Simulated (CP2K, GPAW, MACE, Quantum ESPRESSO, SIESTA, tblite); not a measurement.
**CP2K on Σ3 (112)[1-10] symmetric tilt boundary in Al (72 atoms): settings against a plane-wave reference**

How do the settings of CP2K change the result for Σ3 (112)[1-10] symmetric tilt boundary in Al (72 atoms)? A plane-wave run serves as the yardstick.

Main program and level: CP2K 2026.2; the method is named at each step.

**1. The starting structure**

The cell holds 72 atoms: 72 Al. Its edges and angles: a = 8.591 Å, b = 7.015 Å, c = 20.165 Å, α = 90.0°, β = 90.0°, γ = 90.0°. It derives from Al (fcc). Fcc Al (a = 4.05 Å); two grains mirrored in (112), tilt axis [1-10], misorientation 70.53 deg; 3 x 1 boundary periods, 2 lattice periods a grain, two boundaries a cell, upper grain shifted by [0, 0] of the boundary cell and opened by 0.2 Å, one atom of each pair nearer than 1.575 Å removed; annealed from 300 K for 3 ps and minimised with a classical potential (one cell length free). Then every atom was moved at random, 0.03 Å r.m.s. a Cartesian component. Regions: lower grain, 36 atoms (36 Al); upper grain, 36 atoms (36 Al). The structure's axis is c.

The yardstick, on the same geometry:

* method: Kohn-Sham DFT, PBE, SSSP efficiency 1.3.0 pseudopotentials, plane waves (Quantum ESPRESSO 7.5); sssp-pbe-1.3.0-efficiency, cutoffs 45/360 Ry, Γ point
* r.m.s. force component: 0.1335 eV/Å
* longest force: 0.4446 eV/Å
* pressure: -0.2897 GPa
* time: 1.7 min on 4 MPI ranks of Intel Xeon Platinum 8488C (Sapphire Rapids), shared host
* CPU time: 6.7 min

**2. PBE, DZVP-MOLOPT-SR, 350/50 Ry, diagonalisation**

Method: Kohn-Sham DFT, PBE, GTH-PBE pseudopotentials, Gaussian and plane waves, DZVP-MOLOPT-SR-GTH, diagonalisation.

input.inp reads:

```
&GLOBAL
  PROJECT cell
  RUN_TYPE ENERGY_FORCE
  PRINT_LEVEL LOW
&END GLOBAL
&FORCE_EVAL
  METHOD QS
  STRESS_TENSOR ANALYTICAL
  &DFT
    BASIS_SET_FILE_NAME BASIS_MOLOPT
    POTENTIAL_FILE_NAME GTH_POTENTIALS
    &MGRID
      CUTOFF 350
      REL_CUTOFF 50
    &END MGRID
    &QS
      EPS_DEFAULT 1.0E-12
    &END QS
    &SCF
      SCF_GUESS ATOMIC
      EPS_SCF 5.0E-06
      MAX_SCF 200
      ADDED_MOS 28
      &DIAGONALIZATION
        ALGORITHM STANDARD
      &END DIAGONALIZATION
      &SMEAR ON
        METHOD FERMI_DIRAC
        ELECTRONIC_TEMPERATURE [K] 580
      &END SMEAR
      &MIXING
        METHOD BROYDEN_MIXING
        ALPHA 0.15
        NBROYDEN 12
      &END MIXING
      &PRINT
        &RESTART OFF
        &END RESTART
      &END PRINT
    &END SCF
    &XC
      &XC_FUNCTIONAL PBE
      &END XC_FUNCTIONAL
    &END XC
    &PRINT
      &MULLIKEN ON
      &END MULLIKEN
      &HIRSHFELD ON
        SHAPE_FUNCTION DENSITY
      &END HIRSHFELD
      &MO ON
        EIGENVALUES T
        OCCUPATION_NUMBERS T
        MO_INDEX_RANGE 97 120
        &EACH
          QS_SCF 0
        &END EACH
        ADD_LAST NUMERIC
      &END MO
    &END PRINT
  &END DFT
  &SUBSYS
    &CELL
      A 8.59135 0.00000 0.00000
      B 0.00000 7.01481 0.00000
      C 0.00000 0.00000 20.16540
    &END CELL
    &TOPOLOGY
      COORD_FILE_NAME structure.xyz
      COORD_FILE_FORMAT XYZ
    &END TOPOLOGY
    &KIND Al
      BASIS_SET DZVP-MOLOPT-SR-GTH-q3
      POTENTIAL GTH-PBE-q3
    &END KIND
  &END SUBSYS
  &PRINT
    &FORCES ON
    &END FORCES
    &STRESS_TENSOR ON
    &END STRESS_TENSOR
  &END PRINT
&END FORCE_EVAL
```

structure.xyz reads:

```xyz
72

Al 6.30244 4.67993 0.79573
Al 3.46747 4.69992 0.75398
Al 4.90893 6.97321 20.08897
Al 4.91064 2.33102 1.56242
Al 4.96219 4.76264 3.30370
Al 6.30519 0.02546 2.46865
Al 6.27555 2.33179 4.11858
Al 6.33664 4.69985 5.85845
Al 0.63275 4.65482 0.76266
Al 1.99311 6.99608 20.04622
Al 2.05522 2.35003 1.59851
Al 2.06416 4.67046 3.26256
Al 3.50158 6.99082 2.48276
Al 3.43714 2.32969 4.12040
Al 3.50510 4.69606 5.86067
Al 4.87044 0.04279 5.00909
Al 4.88659 2.31790 6.71246
Al 4.83676 4.67769 8.30250
Al 6.32237 6.98640 7.49750
Al 6.33578 2.37514 9.21458
Al 7.76332 0.03844 20.11438
Al 7.76744 2.37030 1.63521
Al 7.71572 4.63861 3.33092
Al 0.53112 0.01831 2.49446
Al 0.57837 2.37430 4.15347
Al 0.65183 4.68028 5.85099
Al 2.04130 0.01333 5.03066
Al 2.04036 2.30037 6.62978
Al 2.03813 4.62872 8.33537
Al 3.44333 0.02736 7.53178
Al 3.48087 2.29426 9.23112
Al 7.80533 0.01936 5.03833
Al 7.72723 2.35340 6.66466
Al 7.80327 4.68105 8.30814
Al 0.62725 0.00694 7.49951
Al 0.55457 2.35368 9.17445
Al 7.79261 4.69256 18.41706
Al 4.95343 4.68028 18.43944
Al 4.90583 6.96129 10.00768
Al 6.26077 2.36820 19.24767
Al 6.34858 4.73170 15.91615
Al 0.59246 0.00708 17.60177
Al 7.71194 2.31903 16.72478
Al 7.78162 4.65341 13.39285
Al 2.09071 4.67656 18.42452
Al 2.03091 6.99061 10.01636
Al 3.40321 2.33523 19.27853
Al 3.44195 4.73577 15.93288
Al 6.33715 0.01178 17.58645
Al 4.86288 2.31103 16.70986
Al 4.84879 4.68807 13.34788
Al 7.73093 0.03606 15.13010
Al 6.29153 2.33172 14.21883
Al 6.34755 4.68702 10.86895
Al 0.65921 0.03101 12.52433
Al 7.76667 2.33355 11.71106
[... 12 atom lines left out ...]
Al 0.55698 2.30282 14.18575
Al 0.50766 4.71290 10.92219
Al 3.42932 6.99096 12.54994
Al 2.06545 2.31643 11.71428
```

The run is started by

```
> OMP_NUM_THREADS=2 cp2k.psmp -i input.inp > output.txt
```

Numbers of over 12 decimals in the logs are rounded to 6 here.

The program printed:

```text
CP2K| version string:                                       CP2K version 2026.2
 CP2K| Input file name                                                 input.inp
 GLOBAL| Basis set file name                                        BASIS_MOLOPT
 GLOBAL| Potential file name                                      GTH_POTENTIALS
 GLOBAL| Run type                                                   ENERGY_FORCE
 GLOBAL| Total number of message passing processes                             1
 GLOBAL| Number of threads for this process                                    2
 TOTAL NUMBERS AND MAXIMUM NUMBERS
  Total number of            - Atomic kinds:                                   1
                             - Atoms:                                         72
                             - Shell sets:                                    72
                             - Shells:                                       360
                             - Primitive Cartesian functions:                288
                             - Cartesian basis functions:                   1008
                             - Spherical basis functions:                    936
  Maximum angular momentum of- Orbital basis functions:                        2
                             - Local part of the GTH pseudopotential:          0
                             - Non-local part of the GTH pseudopotential:      2
 SCF PARAMETERS         Density guess:                                    ATOMIC
                        max_scf:                                             200
                        eps_scf:                                        5.00E-06
                        added MOs                                        28    0
                        Mixing method:                            BROYDEN_MIXING
                                                charge density mixing in g-space
                        Smear method:                                FERMI_DIRAC
                        Electronic temperature [K]:                        580.0
                        Electronic temperature [a.u.]:                  1.84E-03
                        Accuracy threshold:                             1.00E-10
 Extrapolation method: initial_guess
 Number of electrons:                                                        216
 Number of occupied orbitals:                                                108
 Number of molecular orbitals:                                               136
 Number of orbital functions:                                                936
 Number of independent orbital functions:                                    936
 SCF WAVEFUNCTION OPTIMIZATION
  Step     Update method      Convergence         Total energy    Change
     1 NoMix/Diag. 0.15E+00     0.91296588      -158.4516548381 -1.58E+02
     2 Broy./Diag. 0.15E+00     0.03605729      -155.0413655487  3.41E+00
     3 Broy./Diag. 0.15E+00     0.05720772      -151.7360911706  3.31E+00
     4 Broy./Diag. 0.15E+00     0.03789612      -149.2113875044  2.52E+00
[...]
14 Broy./Diag. 0.15E+00     0.00002145      -148.7168552021  1.43E-04
    15 Broy./Diag. 0.15E+00     0.00000356      -148.7168445888  1.06E-05
  *** SCF run converged in    15 steps ***
  Electronic density on regular grids:       -216.0000000000        0.0000000000
  Core density on regular grids:              215.9999999994       -0.0000000006
  Total charge density on r-space grids:       -0.0000000006
  Total charge density g-space grids:          -0.0000000006
  Overlap energy of the core charge distribution:               2e-14
  Self energy of the core charge distribution:               -406.216500
  Core Hamiltonian energy:                                     85.102461
  Hartree energy:                                             229.938383
  Exchange-correlation energy:                                -57.518881
  Electronic entropic energy:                                  -0.022307
  Fermi energy:                                                 0.264228
  Total energy:                                              -148.716845
  Total energy (extrapolated to T->0):                       -148.705691
 MO| EIGENVALUES AND OCCUPATION NUMBERS
 MO|
 MO|  Index      Eigenvalue [a.u.]        Eigenvalue [eV]             Occupation
 MO|     97               0.244705               6.658769               1.999952
 MO|     98               0.244782               6.660867               1.999950
 MO|     99               0.245820               6.689094               1.999911
[...]
MO|    119               0.283597               7.717072               0.000053
 MO|    120               0.285052               7.756662               0.000024
 MO| Sum:                                                             216.000000
 MO| E(Fermi):            0.264228 a.u.          7.190005 eV
 !-----------------------------------------------------------------------------!
                     Mulliken Population Analysis
 #  Atom  Element  Kind  Atomic population                           Net charge
       1     Al       1          3.007158                             -0.007158
       2     Al       1          3.022816                             -0.022816
       3     Al       1          3.011444                             -0.011444
[...]
71     Al       1          3.041434                             -0.041434
      72     Al       1          3.003297                             -0.003297
 # Total charge                            216.000000                  0.000000
 !-----------------------------------------------------------------------------!
 !-----------------------------------------------------------------------------!
                           Hirshfeld Charges
  #Atom  Element  Kind  Ref Charge     Population                    Net charge
      1       Al     1       3.000          2.999                         0.001
      2       Al     1       3.000          3.004                        -0.004
      3       Al     1       3.000          3.000                         0.000
[...]
71       Al     1       3.000          3.002                        -0.002
     72       Al     1       3.000          3.000                         0.000
  Total Charge                                                           -0.000
 !-----------------------------------------------------------------------------!
 ENERGY| Total FORCE_EVAL ( QS ) energy [hartree]           -148.716863
 FORCES| Atomic forces [hartree/bohr]
 FORCES|   Atom     x               y               z               |f|
 FORCES|      1  5.81963330E-03  1.01978509E-04 -1.03170888E-03   5.91125660E-03
 FORCES|      2 -7.14044424E-05 -4.46136279E-05  1.38006916E-03   1.38263512E-03
 FORCES|      3 -2.07284305E-03  3.47930982E-03  5.31517542E-04   4.08470146E-03
[...]
FORCES|     71  3.04726434E-03  3.25883140E-04 -6.50879661E-04   3.13299602E-03
 FORCES|     72 -4.36307921E-03  1.83010935E-03 -1.28048448E-03   4.90157127E-03
 FORCES| Sum     1.23695285E-07 -6.84097209E-08  2.07509116E-08
 FORCES| Total atomic force                                       1.42867120E-07
 STRESS| Analytical stress tensor [bar]
 STRESS|                        x                   y                   z
 STRESS|      x        2.18025570121E+05  -3.22907577306E+01   3.36054918242E+01
 STRESS|      y       -3.22907577306E+01  -3.05297627862E+05  -2.34978796522E+04
 STRESS|      z        3.36054918242E+01  -2.34978796522E+04   6.89709563534E+04
 STRESS| 1/3 Trace                                            -6.10036712922E+03
```

The job ended (2 threads of Intel Xeon Platinum 8488C (Sapphire Rapids), shared host).

Banners, paths, timers and routine set-up lines are dropped from the logs unmarked, and long logs keep their key lines alone; longer cuts are marked.

Against the reference:

```yaml
r_m_s_force_component: 0.1269 eV/Å
r_m_s_difference_of_force_components: 6.967 meV/Å
longest_difference_of_force_vectors: 22.8 meV/Å
force_difference_over_r_m_s_force: 5.22 %
slope_of_forces_against_the_reference_s: 0.9506
correlation_of_force_components: 0.9998
pressure: -0.61 GPa
pressure_difference: -0.3203 GPa
```

A closer look about Al5, which bears the longest force: 13 atoms, nearest first, numbered in the order of the input, with positions taken from that point.

```
atom      x      y      z  distance (Å)  bonds  Hirshfeld charge (e)      Fx      Fy  Fz (eV/Å)
 Al5   0.00   0.00   0.00          0.00     12                  0.00  -0.280  -0.286      0.134
Al23   2.75  -0.12   0.03          2.76     12                  0.00   0.262   0.224      0.011
 Al6   1.34   2.28  -0.84          2.77     12                  0.00   0.160  -0.021     -0.043
Al13  -1.46   2.23  -0.82          2.79     12                  0.00  -0.264   0.089     -0.155
 Al1   1.34  -0.08  -2.51          2.84     12                  0.00   0.299   0.005     -0.053
Al16  -0.09   2.29   1.71          2.86     12                  0.00   0.085  -0.029     -0.001
 Al7   1.31  -2.43   0.81          2.88     12                  0.00   0.068   0.014      0.174
Al12  -2.90  -0.09  -0.04          2.90     12                  0.00  -0.091   0.144      0.135
 Al8   1.37  -0.06   2.55          2.90     12                  0.00   0.037  -0.070     -0.110
Al15  -1.46  -0.07   2.56          2.94     12                  0.00  -0.133  -0.081     -0.205
 Al2  -1.49  -0.06  -2.55          2.96     12                  0.00  -0.004  -0.002      0.071
Al14  -1.53  -2.43   0.82          2.99     12                  0.00   0.105   0.129      0.075
 Al4  -0.05  -2.43  -1.74          2.99     12                  0.00  -0.133   0.045      0.103
```

Forces lie 5.2 % from the reference's.

**3. PBE, TZVP-MOLOPT (SR for Al), 350/50 Ry, diagonalisation**

Method: Kohn-Sham DFT, PBE, GTH-PBE pseudopotentials, Gaussian and plane waves, TZVP-MOLOPT-GTH, diagonalisation.

input.inp, as its differences from that of step 2:

```diff
@@ -10,2 +10,3 @@
     BASIS_SET_FILE_NAME BASIS_MOLOPT
+    BASIS_SET_FILE_NAME BASIS_MOLOPT_UCL
     POTENTIAL_FILE_NAME GTH_POTENTIALS
@@ -72,3 +73,3 @@
     &KIND Al
-      BASIS_SET DZVP-MOLOPT-SR-GTH-q3
+      BASIS_SET TZVP-MOLOPT-SR-GTH-q3
       POTENTIAL GTH-PBE-q3
```

structure.xyz is that of step 2.

The run is started by

```
> OMP_NUM_THREADS=1 mpirun -np 4 cp2k.psmp -i input.inp > output.txt
```

The program printed:

```text
CP2K| version string:                                       CP2K version 2026.2
 CP2K| Input file name                                                 input.inp
 GLOBAL| Basis set file name                                        BASIS_MOLOPT
 GLOBAL| Potential file name                                      GTH_POTENTIALS
[... lines left out ...]
 Number of electrons:                                                        216
[... lines left out ...]
  Step     Update method    Convergence         Total energy    Change
[... lines left out ...]
  *** SCF run converged in    15 steps ***
[... lines left out ...]
  Fermi energy:                                                 0.263142
  Total energy:                                              -148.807791
  Total energy (extrapolated to T->0):                       -148.796659
[... lines left out ...]
 MO| E(Fermi):            0.263142 a.u.          7.160454 eV
[... lines left out ...]
 ENERGY| Total FORCE_EVAL ( QS ) energy [hartree]           -148.807827
[... lines left out ...]
 FORCES|      1  6.23808042E-03  2.30364427E-04 -1.08633471E-03   6.33615326E-03
 FORCES|      2  1.00975649E-05 -1.36082054E-04  1.48345745E-03   1.48972021E-03
 FORCES|      3 -2.23268145E-03  3.74175615E-03  5.99052754E-04   4.39823485E-03
[...]
FORCES|     71  3.25677555E-03  4.07898128E-04 -8.41470219E-04   3.38836834E-03
 FORCES|     72 -4.76443936E-03  2.07565041E-03 -1.42949742E-03   5.38996010E-03
 FORCES| Sum     1.26403871E-07 -4.70321484E-08  3.08367494E-08
 FORCES| Total atomic force                                       1.38350521E-07
 STRESS| Analytical stress tensor [bar]
 STRESS|                        x                   y                   z
 STRESS|      x        2.21140500236E+05  -6.24400064251E+01   2.42470050687E+01
 STRESS|      y       -6.24400064251E+01  -2.99946459178E+05  -2.44204765445E+04
 STRESS|      z        2.42470050687E+01  -2.44204765445E+04   7.33598878426E+04
 STRESS| 1/3 Trace                                            -1.81535703296E+03
```

Hardware: 4 MPI ranks.

Numbers from this run, and their distance from the reference:

```
r.m.s. force component                  : 0.1371 eV/Å
r.m.s. difference of force components   : 3.917 meV/Å
longest difference of force vectors     : 13.41 meV/Å
force difference over r.m.s. force      : 2.935 %
slope of forces against the reference's : 1.027
correlation of force components         : 0.9999
pressure                                : -0.1815 GPa
pressure difference                     : 0.1082 GPa
```

Against the first run (5.2 %), the force difference from the reference is 2.9 %, with 1224 basis functions against 936: the larger basis brings the forces nearer.

(Continued in part 2 of 3.)

[Also dropped from logs without a mark: logging warnings of Python, and SIESTA's first energy breakdown and zero terms.]

[Logs are printed without paths, hosts, clocks, repeated set-up lines and the standing remarks that a program may print on its own settings, such as how far it seeks lower states.]

[Hosts, paths, dates, database ids (printed as entryN), source tags and the programs' standing remarks are cut or masked in the printed files.]
